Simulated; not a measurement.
# Calculated records

```
Ni wire along [110], 17 atoms a period: bands along the axis
1.0
    13.84000    0.00000    0.00000
     0.00000   14.26700    0.00000
     0.00000    0.00000    2.42300
Ni
17
Direct
  0.24704 0.67007 0.00000
  0.24478 0.50000 0.00000
  0.50000 0.67687 0.00000
  0.50000 0.50000 0.00000
  0.75296 0.67007 0.00000
  0.75522 0.50000 0.00000
  0.37063 0.24638 0.50000
  0.37200 0.41449 0.50000
  0.37200 0.58551 0.50000
  0.37063 0.75362 0.50000
  0.62937 0.24638 0.50000
  0.62800 0.41449 0.50000
  0.62800 0.58551 0.50000
  0.62937 0.75362 0.50000
  0.24704 0.32993 0.00000
  0.50000 0.32313 0.00000
  0.75296 0.32993 0.00000
# method: DFT PBE, plane waves, PAW; relaxation of a wire's period; PAW set soft_1 (and 1 further level or step)
# program: unnamed code
# settings of one run: cutoff 420 eV, 1×1×33 k-mesh, Fermi-Dirac occupations, smearing width 0.05 eV, collinear spin, PAW set soft 1, starting moments on Ni, summing to 13.6 μB
# cost: 2 runs, 18 min in all on 4 threads of Arm Neoverse V1, shared host (the runs of this entry)
# notes: The run is spin-polarised, with a total moment of 12.01 μB a cell (absolute 13.65). Values taken over the cell’s volume include its vacuum. No search over magnetic orders was made; another may lie lower.
# cell length, PBE: 2.423 Å
# absolute moment, PBE: 13.7 μB
# ballistic conductance by band crossings, a lower bound, PBE: 13.5 G₀
```

[Logs are printed without paths, hosts, clocks, repeated set-up lines and the standing remarks that a program may print on its own settings, such as how far it seeks lower states.]

[Hosts, paths, dates, database ids (printed as entryN), source tags and the programs' standing remarks are cut or masked in the printed files.]
